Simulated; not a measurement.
# Tc of PrSi2Rh2 (I4/mmm) from its phonons

Aim: the phonon-mediated transition temperature of PrSi2Rh2 (I4/mmm) at ambient pressure, over a range of μ*. The cell shown first is a relaxed one, from steps not shown here.

Method: DFT PBEsol, scalar-relativistic, plane waves, PAW, the trivalent lanthanide norm-conserving with 4f in the core; PAW set nc+soft_1.

### Step 1. The cell after earlier relaxation steps

Symmetry: I4/mmm, No. 139, tetragonal system. The conventional cell has a = 4.068 Å, b = 4.068 Å, c = 10.139 Å, α = 90.00°, β = 90.00°, γ = 90.00°. Nearest to Pr lie 10 Si at 3.15 to 3.80 Å and 8 Rh at 3.25 Å. Si has 4 Rh at 2.39 Å and 5 Si at 2.55 to 3.83 Å and 5 Pr at 3.15 to 3.80 Å nearest. Nearest to Rh lie 4 Si at 2.39 Å and 4 Rh at 2.88 Å and 4 Pr at 3.25 Å. Farther neighbours are not listed.

As a file:

```cif
data_structure
_symmetry_space_group_name_H-M 'I4/mmm'
_symmetry_Int_Tables_number 139
_cell_length_a 4.0680
_cell_length_b 4.0680
_cell_length_c 10.1395
_cell_angle_alpha 90.000
_cell_angle_beta 90.000
_cell_angle_gamma 90.000
_cell_volume 167.79
loop_
_atom_site_label
_atom_site_type_symbol
_atom_site_symmetry_multiplicity
_atom_site_Wyckoff_symbol
_atom_site_fract_x
_atom_site_fract_y
_atom_site_fract_z
_atom_site_occupancy
Pr1 Pr 2 a 0.00000 0.00000 0.00000 1
Si1 Si 4 e 0.50000 0.50000 0.12555 1
Rh1 Rh 4 d 0.00000 0.50000 0.25000 1
```

### Step 2. Electron–phonon run: q 2×2×2, k 8×8×8, scattering 12×12×12

The run that gives the couplings also evaluates McMillan's and Allen and Dynes's formulas and, where asked, the Eliashberg equations, over a range of μ*.

The input, input.yaml:

```yaml
crystal:
  lattice:
    - [-2.0339792009, 2.0339792009, 5.0697428085]
    - [2.0339792009, -2.0339792009, 5.0697428085]
    - [2.0339792009, 2.0339792009, -5.0697428085]
  atoms:
    - { symbol: Pr, position: [0.0, 0.0, 0.0] }
    - { symbol: Si, position: [0.6255505362, 0.6255505362, 0.0] }
    - { symbol: Si, position: [0.3744494638, 0.3744494638, 0.0] }
    - { symbol: Rh, position: [0.75, 0.25, 0.5] }
    - { symbol: Rh, position: [0.25, 0.75, 0.5] }
kpoints:
  mp_grid: { grid: [8, 8, 8] }
hamiltonian:
  xc: pbesol
  pseudopotentials:
    kind: paw
    paw:
      Pr: "pseudopotentials/pbe/nc/lanthanide_3plus/Pr.nc.paw"
      folder: soft_1
    xc_functional: pbe
scf:
  occupations: { method: methfessel_paxton, width: 0.2 }
output:
  eigenvalues: true
phonons:
  method: dfpt
  qmesh: [2, 2, 2]
  temperatures: { t_max: 1000, t_step: 50 }
  qpath:
    path:
      - [[0.0, 0.0, 0.0], [0.0, 0.0, 0.5], [0.25, 0.25, 0.25], [0.0, 0.5, 0.0], [0.0, 0.0, 0.0], [0.5, 0.5, -0.5], [0.2902403, 0.7097597, -0.2902403]]
      - [[-0.2902403, 0.2902403, 0.2902403], [0.0, 0.0, 0.0]]
      - [[0.0, 0.0, 0.5], [-0.08048059, 0.08048059, 0.5]]
      - [[0.5, 0.5, -0.08048059], [0.5, 0.5, -0.5]]
    npoints: 10
  electrical_resistivity:
    mesh: [12, 12, 12]
    temperatures: [20.0, 50.0, 80.0, 100.0, 150.0, 200.0, 273.0, 300.0, 400.0, 500.0, 600.0, 800.0]
  superconductivity: { mesh: [12, 12, 12] }
```

Command:

```
dft run input.yaml --threads 8 --pin off --max-ram 20480MiB --backend cpu --events-out ev --progress --plain --runs-dir out
```

Numbers of over 12 decimals in the logs are rounded to 6 here.

Output:

```text
Pr: read from a norm-conserving record beside PAW files; such a site has no one-centre terms, and under a hybrid no exact exchange with its core (scaled_semilocal), whatever hamiltonian.pseudopotentials.frozen_core_exchange says
Engine: dft, aarch64-unknown-linux-gnu
Pseudopotentials: kind: paw
Pseudopotential: Pr, nc, valence charge 11, recommended cutoff 653.07327 eV (normal), <dir>
Pseudopotential: Si, paw, valence charge 4, recommended cutoff 420 eV (normal), soft_1/Si.paw
Pseudopotential: Rh, paw, valence charge 17, recommended cutoff 420 eV (normal), soft_1/Rh.paw
Functional definition: PBEsol
  exchange = pbesol_x
  correlation = pbesol_c
Crystal: 5 atoms, lattice volume = 83.896 Å³
Basis set: ecut = 653.07327 eV, 3137 PW (Γ), exchange–correlation on 100×100×100 points (8 copies of the dense FFT grid, shifted against one another)
Bands: 32, of which v1, the nominal top of the filled ones, is band 27 counted from 1 (26 counted from 0)
Symmetry: 16 space group operations
k-points: 59 of 512
Non-local potential: Pr, projectors of the file, l = 0: 2, l = 1: 2, l = 2: 2, l = 3: 1
Non-local potential: Si, projectors of the file, l = 0: 2, l = 1: 2, l = 2: 1
Non-local potential: Rh, projectors of the file, l = 0: 3, l = 1: 2, l = 2: 2, l = 3: 1
PAW form: soft (Blöchl's): semilocal exchange-correlation on the pseudo side does not see the compensation charge
PAW frozen core: Si, regenerated for the run's functional, and the local potential with it (the file was generated under x = pbe(κ = 0.804, μ = 0.219515), c = pbe(β = 0.066725))
PAW frozen core: Rh, regenerated for the run's functional, and the local potential with it (the file was generated under x = pbe(κ = 0.804, μ = 0.219515), c = pbe(β = 0.066725))
PAW one-centre angular grid: Si, 110 points (default); XC on 64 Gauss nodes
PAW one-centre angular grid: Rh, 590 points (default); XC on 64 Gauss nodes
Initial density: superposition of atomic densities (chi_scale 0.1, normalization cell, long waves kept (reshape's long-wave potential 0.00 eV rms))
Initial wavefunctions: pseudopotential atomic-orbital guess
Functional: x = pbesol(κ = 0.804, μ = 0.123457), c = pbesol(β = 0.046)
SCF iter   1: F=—  HF=-14936.751154 eV  |F-HF|=—  |Δ(HF+E_count)|=         —  Δρ=2.12e-1  dr2=7.56e1  ethr=3.10e-3  ⟨swp⟩=5.6  Hψ=7392  notcnv=0
preconditioner: auto → Kerker (q_TF=auto, 2.527 Å⁻¹)  [metal: Δε(μ)=0.017 eV  Ē_g=8.527 eV  σ=0.200 eV  W_gap=0.07  n_scr=32 (ndim 8)  ℏωp=24.0 eV  f_vac=0.000  D(μ)=4.13/eV (n_scr^D=32)]
SCF iter   2: F=—  HF=-14928.365422 eV  |F-HF|=—  |Δ(HF+E_count)|=    8.39e0  S|Δr|=    0.00e0  Δρ=7.67e-2  dr2=1.07e1  ethr=3.10e-3  ⟨swp⟩=3.5  Hψ=4606  notcnv=0  defer=18
SCF iter   3: F=—  HF=-14926.957190 eV  |F-HF|=—  |Δ(HF+E_count)|=    1.41e0  S|Δr|=    0.00e0  Δρ=1.54e-2  dr2=5.55e-1  ethr=3.10e-3  ⟨swp⟩=3.0  Hψ=3494  notcnv=0  defer=30
SCF iter   4: F=—  HF=-14926.849027 eV  |F-HF|=—  |Δ(HF+E_count)|=   1.08e-1  S|Δr|=    0.00e0  Δρ=3.11e-3  dr2=1.15e-2  ethr=1.05e-3  ⟨swp⟩=2.4  Hψ=2875  notcnv=0  defer=27
SCF iter   5: F=—  HF=-14926.846313 eV  |F-HF|=—  |Δ(HF+E_count)|=   2.71e-3  S|Δr|=    0.00e0  Δρ=1.07e-3  dr2=3.66e-3  ethr=2.17e-5  ⟨swp⟩=2.1  Hψ=2779  notcnv=0  defer=13
SCF iter   6: F=—  HF=-14926.845359 eV  |F-HF|=—  |Δ(HF+E_count)|=   9.55e-4  S|Δr|=    0.00e0  Δρ=2.79e-4  dr2=1.01e-4  ethr=6.91e-6  ⟨swp⟩=2.0  Hψ=2642  notcnv=0  defer=13
SCF iter   7: F=—  HF=-14926.845330 eV  |F-HF|=—  |Δ(HF+E_count)|=   2.83e-5  S|Δr|=    0.00e0  Δρ=7.13e-5  dr2=4.61e-6  ethr=1.91e-7  ⟨swp⟩=2.4  Hψ=2812  notcnv=0  defer=13
SCF iter   8: F=—  HF=-14926.845417 eV  |F-HF|=—  |Δ(HF+E_count)|=   8.61e-5  S|Δr|=    0.00e0  Δρ=1.34e-5  dr2=1.61e-7  ethr=8.69e-9  ⟨swp⟩=2.4  Hψ=3001  notcnv=0  defer=13
SCF iter   9: F=—  HF=-14926.845417 eV  |F-HF|=—  |Δ(HF+E_count)|=   1.48e-8  S|Δr|=    0.00e0  Δρ=2.97e-6  dr2=9.29e-9  ethr=3.04e-10  ⟨swp⟩=2.2  Hψ=2553  notcnv=0  defer=13
SCF iter  10: F=—  HF=-14926.845417 eV  |F-HF|=—  |Δ(HF+E_count)|=   2.04e-9  S|Δr|=    0.00e0  Δρ=4.49e-7  dr2=3.05e-10  ethr=1.75e-11  ⟨swp⟩=2.0  Hψ=2741  notcnv=0  defer=13
[...]
SCF 1 converged in 12 iterations: F = -14926.845417 eV  dr2 = 4.71e-13
  greatest PAW one-centre occupation: 0.999 electrons in one spin orbital (limit 2), on the Rh atom at site 4 (counted from 0), in its partial waves of l = 0
phonons: the bands overlap, so this run is a metal and interpolates without the dipole-dipole term. If the crystal is really an insulator or semiconductor, its LO-TO splitting is missing
NSCF: frozen V_eff on 59 k-points
NSCF: frozen V_eff on 95 k-points
DFPT response loops at q = (0, 0, 0) (fractional): preconditioner auto → Kerker (q_TF=auto, 2.527 Å⁻¹) (partly filled bands, converged f_vac=0.000); β = 1.00, the filter's whole step (`scf.mixing.beta` (0.50) is not read by the response loops under this deck's `scf.mixing.preconditioner`; to damp them name `kerker` or `kerker_dos`, under which they read `scf.mixing.beta`, and type it under 1.00, their step now; both keys bind the ground state too); Broyden in place of MSR1
NSCF: frozen V_eff on 300 k-points
DFPT response loops at q = (0, 0, -0.5) (fractional): mixed as the last ones told, above
NSCF: frozen V_eff on 300 k-points
DFPT response loops at q = (0, -0.5, 0) (fractional): mixed as the last ones told, above
NSCF: frozen V_eff on 190 k-points
DFPT response loops at q = (-0.5, -0.5, -0.5) (fractional): mixed as the last ones told, above
[...]
SCF iter   3: F=—  HF=-14926.957190 eV  |F-HF|=—  |Δ(HF+E_count)|=    1.41e0  S|Δr|=    0.00e0  Δρ=1.54e-2  dr2=5.55e-1  ethr=3.10e-3  ⟨swp⟩=3.0  Hψ=3494  notcnv=0  defer=30
SCF iter   4: F=—  HF=-14926.849027 eV  |F-HF|=—  |Δ(HF+E_count)|=   1.08e-1  S|Δr|=    0.00e0  Δρ=3.11e-3  dr2=1.15e-2  ethr=1.05e-3  ⟨swp⟩=2.4  Hψ=2875  notcnv=0  defer=27
SCF iter   5: F=—  HF=-14926.846313 eV  |F-HF|=—  |Δ(HF+E_count)|=   2.71e-3  S|Δr|=    0.00e0  Δρ=1.07e-3  dr2=3.66e-3  ethr=2.17e-5  ⟨swp⟩=2.1  Hψ=2779  notcnv=0  defer=13
SCF iter   6: F=—  HF=-14926.845359 eV  |F-HF|=—  |Δ(HF+E_count)|=   9.55e-4  S|Δr|=    0.00e0  Δρ=2.79e-4  dr2=1.01e-4  ethr=6.91e-6  ⟨swp⟩=2.0  Hψ=2642  notcnv=0  defer=13
SCF iter   7: F=—  HF=-14926.845330 eV  |F-HF|=—  |Δ(HF+E_count)|=   2.83e-5  S|Δr|=    0.00e0  Δρ=7.13e-5  dr2=4.61e-6  ethr=1.91e-7  ⟨swp⟩=2.4  Hψ=2812  notcnv=0  defer=13
SCF iter   8: F=—  HF=-14926.845417 eV  |F-HF|=—  |Δ(HF+E_count)|=   8.61e-5  S|Δr|=    0.00e0  Δρ=1.34e-5  dr2=1.61e-7  ethr=8.69e-9  ⟨swp⟩=2.4  Hψ=3001  notcnv=0  defer=13
[...]
500.00      3.9627e1              no      4.8739e1      4.8739e1      2.1403e1        4.1787e1          3.8651e1
    600.00      4.7001e1              no      5.7781e1      5.7781e1      2.5441e1        4.9690e1          4.5883e1
    800.00      6.1049e1              no      7.5028e1      7.5028e1      3.3090e1        6.4741e1          5.9656e1
  mean free path at 20 K (of a tensor a third of its trace): 20561 nm by what each carries, 14966 by the Fermi surface alone
  mean free path at 50 K (of a tensor a third of its trace): 293 nm by what each carries, 214 by the Fermi surface alone
  Hall coefficient in a weak field at 50 K (a third of the trace): -9.474e-12 m³/C (as a tensor it moves by 31.6 % between the two finest meshes); by each state's relaxation time: -1.216e-11 m³/C; by a constant relaxation time: 3.839e-10 m³/C
  mean free path at 80 K (of a tensor a third of its trace): 75.5 nm by what each carries, 58.8 by the Fermi surface alone
  Hall coefficient in a weak field at 80 K (a third of the trace): 1.633e-11 m³/C (as a tensor it moves by 15.9 % between the two finest meshes); by each state's relaxation time: 4.976e-11 m³/C; by a constant relaxation time: 3.862e-10 m³/C
  mean free path at 100 K (of a tensor a third of its trace): 46.2 nm by what each carries, 36.7 by the Fermi surface alone
  Hall coefficient in a weak field at 100 K (a third of the trace): 4.036e-11 m³/C (as a tensor it moves by 12.3 % between the two finest meshes); by each state's relaxation time: 7.869e-11 m³/C; by a constant relaxation time: 3.871e-10 m³/C
  mean free path at 150 K (of a tensor a third of its trace): 22.2 nm by what each carries, 18.0 by the Fermi surface alone
  Hall coefficient in a weak field at 150 K (a third of the trace): 7.862e-11 m³/C (as a tensor it moves by 8.0 % between the two finest meshes); by each state's relaxation time: 1.170e-10 m³/C; by a constant relaxation time: 3.874e-10 m³/C
  mean free path at 200 K (of a tensor a third of its trace): 14.5 nm by what each carries, 11.9 by the Fermi surface alone
  Hall coefficient in a weak field at 200 K (a third of the trace): 9.766e-11 m³/C (as a tensor it moves by 8.1 % between the two finest meshes); by each state's relaxation time: 1.346e-10 m³/C; by a constant relaxation time: 3.860e-10 m³/C
  mean free path at 273 K (of a tensor a third of its trace): 9.84 nm by what each carries, 8.05 by the Fermi surface alone
  Hall coefficient in a weak field at 273 K (a third of the trace): 1.145e-10 m³/C (as a tensor it moves by 8.0 % between the two finest meshes); by each state's relaxation time: 1.503e-10 m³/C; by a constant relaxation time: 3.827e-10 m³/C
  mean free path at 300 K (of a tensor a third of its trace): 8.84 nm by what each carries, 7.23 by the Fermi surface alone
  Hall coefficient in a weak field at 300 K (a third of the trace): 1.196e-10 m³/C (as a tensor it moves by 8.1 % between the two finest meshes); by each state's relaxation time: 1.551e-10 m³/C; by a constant relaxation time: 3.812e-10 m³/C
  mean free path at 400 K (of a tensor a third of its trace): 6.53 nm by what each carries, 5.32 by the Fermi surface alone
  Hall coefficient in a weak field at 400 K (a third of the trace): 1.377e-10 m³/C (as a tensor it moves by 8.9 % between the two finest meshes); by each state's relaxation time: 1.722e-10 m³/C; by a constant relaxation time: 3.755e-10 m³/C
  mean free path at 500 K (of a tensor a third of its trace): 5.26 nm by what each carries, 4.27 by the Fermi surface alone
  Hall coefficient in a weak field at 500 K (a third of the trace): 1.543e-10 m³/C (as a tensor it moves by 12.0 % between the two finest meshes); by each state's relaxation time: 1.876e-10 m³/C; by a constant relaxation time: 3.696e-10 m³/C
  mean free path at 600 K (of a tensor a third of its trace): 4.44 nm by what each carries, 3.60 by the Fermi surface alone
  Hall coefficient in a weak field at 600 K (a third of the trace): 1.704e-10 m³/C (as a tensor it moves by 13.9 % between the two finest meshes); by each state's relaxation time: 2.021e-10 m³/C; by a constant relaxation time: 3.638e-10 m³/C
  mean free path at 800 K (of a tensor a third of its trace): 3.43 nm by what each carries, 2.77 by the Fermi surface alone
  Hall coefficient in a weak field at 800 K (a third of the trace): 1.983e-10 m³/C (as a tensor it moves by 20.4 % between the two finest meshes); by each state's relaxation time: 2.264e-10 m³/C; by a constant relaxation time: 3.530e-10 m³/C
  the resistivity times a path that all electrons share, by the Fermi surface of the deck's mesh alone (a third of the trace): 1.619e-15 Ω·m²
  not converged in the mesh (λ; λ_tr; the resistivity at 20 K by 7.57 %; the resistivity at 50 K by 32.78 %; the resistivity at 80 K by 32.34 %; the resistivity at 100 K by 30.43 %; the resistivity at 150 K by 27.43 %; the resistivity at 200 K by 26.01 %; the resistivity at 273 K by 24.81 %; the resistivity at 300 K by 24.53 %; the resistivity at 400 K by 24.16 %; the resistivity at 500 K by 23.94 %; the resistivity  [...]
  vibrations of 8 cells: unjudged by the run; compare a larger repeat
  the changes of the potential over all sites missed a rigid shift's by 0.00 % (the site terms' by 0.03 %)
  at the force constants' own smearing the fine mesh and the k-points of their solves give squared frequencies that differ by 5.5 % of the larger at the most, at (0, 0, -0.5)
--- Superconductivity: potentials and phonons of a 2×2×2 supercell ---
           mesh         λ    ħω_log (meV)  μ* declared at (meV)
       12×12×12    0.3249          21.937               27.736
          6×6×6    0.3668          22.217               27.963
          3×3×3    0.3837          22.084               27.345
  λ by the species' shares of the modes' patterns: Pr 0.0878, Si 0.1099, Rh 0.1272
  with the Fermi level up to 55.5 meV (the hardest mode) off, states and modes as they are: density of states 1.0928 to 3.0457 /eV of one spin and cell, λ 0.2764 to 0.5829
  transition temperature on the deck's mesh (K), isotropic and anisotropic, restricted to the Fermi surface (FSR) and over the full bandwidth (FBW), and the last with the density of states resolved in a narrower window:
        μ*   McMillan   Allen–Dynes      iso. FSR      iso. FBW    aniso. FSR    aniso. FBW  narrow window
      0.08      0.514         0.521         0.460         0.460         0.532         0.535          0.534
      0.10      0.254         0.257         0.221         0.220         0.272         0.273          0.274
      0.12      0.104         0.105    none_found    none_found         0.122         0.122          0.124
      0.13      0.060         0.061    none_found    none_found    none_found    none_found     none_found
      0.14      0.032         0.033    none_found    none_found    none_found    none_found     none_found
      0.16      0.007         0.007    none_found    none_found    none_found    none_found     none_found
      0.20      0.000         0.000    none_found    none_found    none_found    none_found     none_found
  none_found: no transition down to 0.1 K
  isotope coefficients −∂ln Tc/∂ln M under μ* = 0.13, the force constants as they are, of the isotropic transitions restricted to the Fermi surface and over the full bandwidth: Pr - and -, Si - and -, Rh - and -
  gaps at the Fermi level over the full bandwidth under μ* = 0.1, 0.068 K: -0.006 to 0.071 meV
  not converged in the mesh (λ, the transition temperature): between neighbouring meshes, the two finest first, λ moves by 12.91 % and 4.60 % and the anisotropic transition temperature over the full bandwidth at μ* = 0.13 by (not known) and 8618.85 %; converged means that the two finest part by at most 2.00 % and 5.00 %
  vibrations of 8 cells: unjudged by the run; compare a larger repeat
  the changes of the potential over all sites missed a rigid shift's by 0.00 % (the site terms' by 0.03 %)
  at the force constants' own smearing the fine mesh and the k-points of their solves give squared frequencies that differ by 5.5 % of the larger at the most, at (0, 0, -0.5)
[key lines of the parts left out:]
SCF converged after 12 iterations
Free energy (F): -14926.845417 eV
Fermi energy:    15.455905 eV
```

Run time: 14 min. Hardware: 8 threads of Arm Neoverse V2, shared host; peak memory 6.5 GiB; 1.8 h of CPU time.

The files freeze the 4f shell of Pr into the core, so its moment is left out.

This step gave:

```
volume per atom                                                                : 16.78 Å³/atom
metallic on mesh                                                               : yes
gap on the k-mesh                                                              : 0 eV
zero point energy                                                              : 0.2061 eV/cell
share of imaginary modes in the plain interpolation between solved wavevectors : 0
highest frequency, solved or plainly interpolated                              : 387.4 cm⁻¹
Debye temperature (second moment)                                              : 452 K
resistivity at 300 K                                                           : 23.47 μΩ cm, mean of the axes
coupling constant λ                                                            : 0.3249
density of states at the Fermi level                                           : 1.244 states/eV a spin and cell
log mean phonon energy ħω_log                                                  : 21.94 meV
transport coupling constant λ_tr                                               : 0.3386, 0.3386, 0.332 (xx, yy, zz)
Drude plasma energy                                                            : 3.592, 3.592, 5.456 eV (xx, yy, zz)
resistivity times mean free path                                               : 18.85, 18.85, 10.87 × 10⁻¹⁶ Ω m² (xx, yy, zz)
second-moment phonon energy ħω₂                                                : 27.74 meV
```

An empty cell: under 1 mK by a formula, or no transition down to the floor of the Eliashberg search. Transition temperatures:

```csv
μ*,McMillan Tc (K),Allen–Dynes Tc (K),isotropic Fermi-surface Tc (K),isotropic full bandwidth Tc (K),anisotropic Fermi-surface Tc (K),anisotropic full bandwidth Tc (K),anisotropic narrow window Tc (K)
0.08,0.514,0.521,0.46,0.46,0.532,0.535,0.534
0.1,0.254,0.257,0.221,0.22,0.272,0.273,0.274
0.12,0.104,0.105,-,-,0.122,0.122,0.124
0.13,0.0602,0.0608,-,-,-,-,-
0.14,0.0322,0.0325,-,-,-,-,-
0.16,0.00655,0.00661,-,-,-,-,-
0.2,-,-,-,-,-,-,-
```

(Continued in part 2 of 2.)

[Logs are printed without paths, hosts, clocks, repeated set-up lines and the standing remarks that a program may print on its own settings, such as how far it seeks lower states.]

[Hosts, paths, dates, database ids (printed as entryN), source tags and the programs' standing remarks are cut or masked in the printed files.]
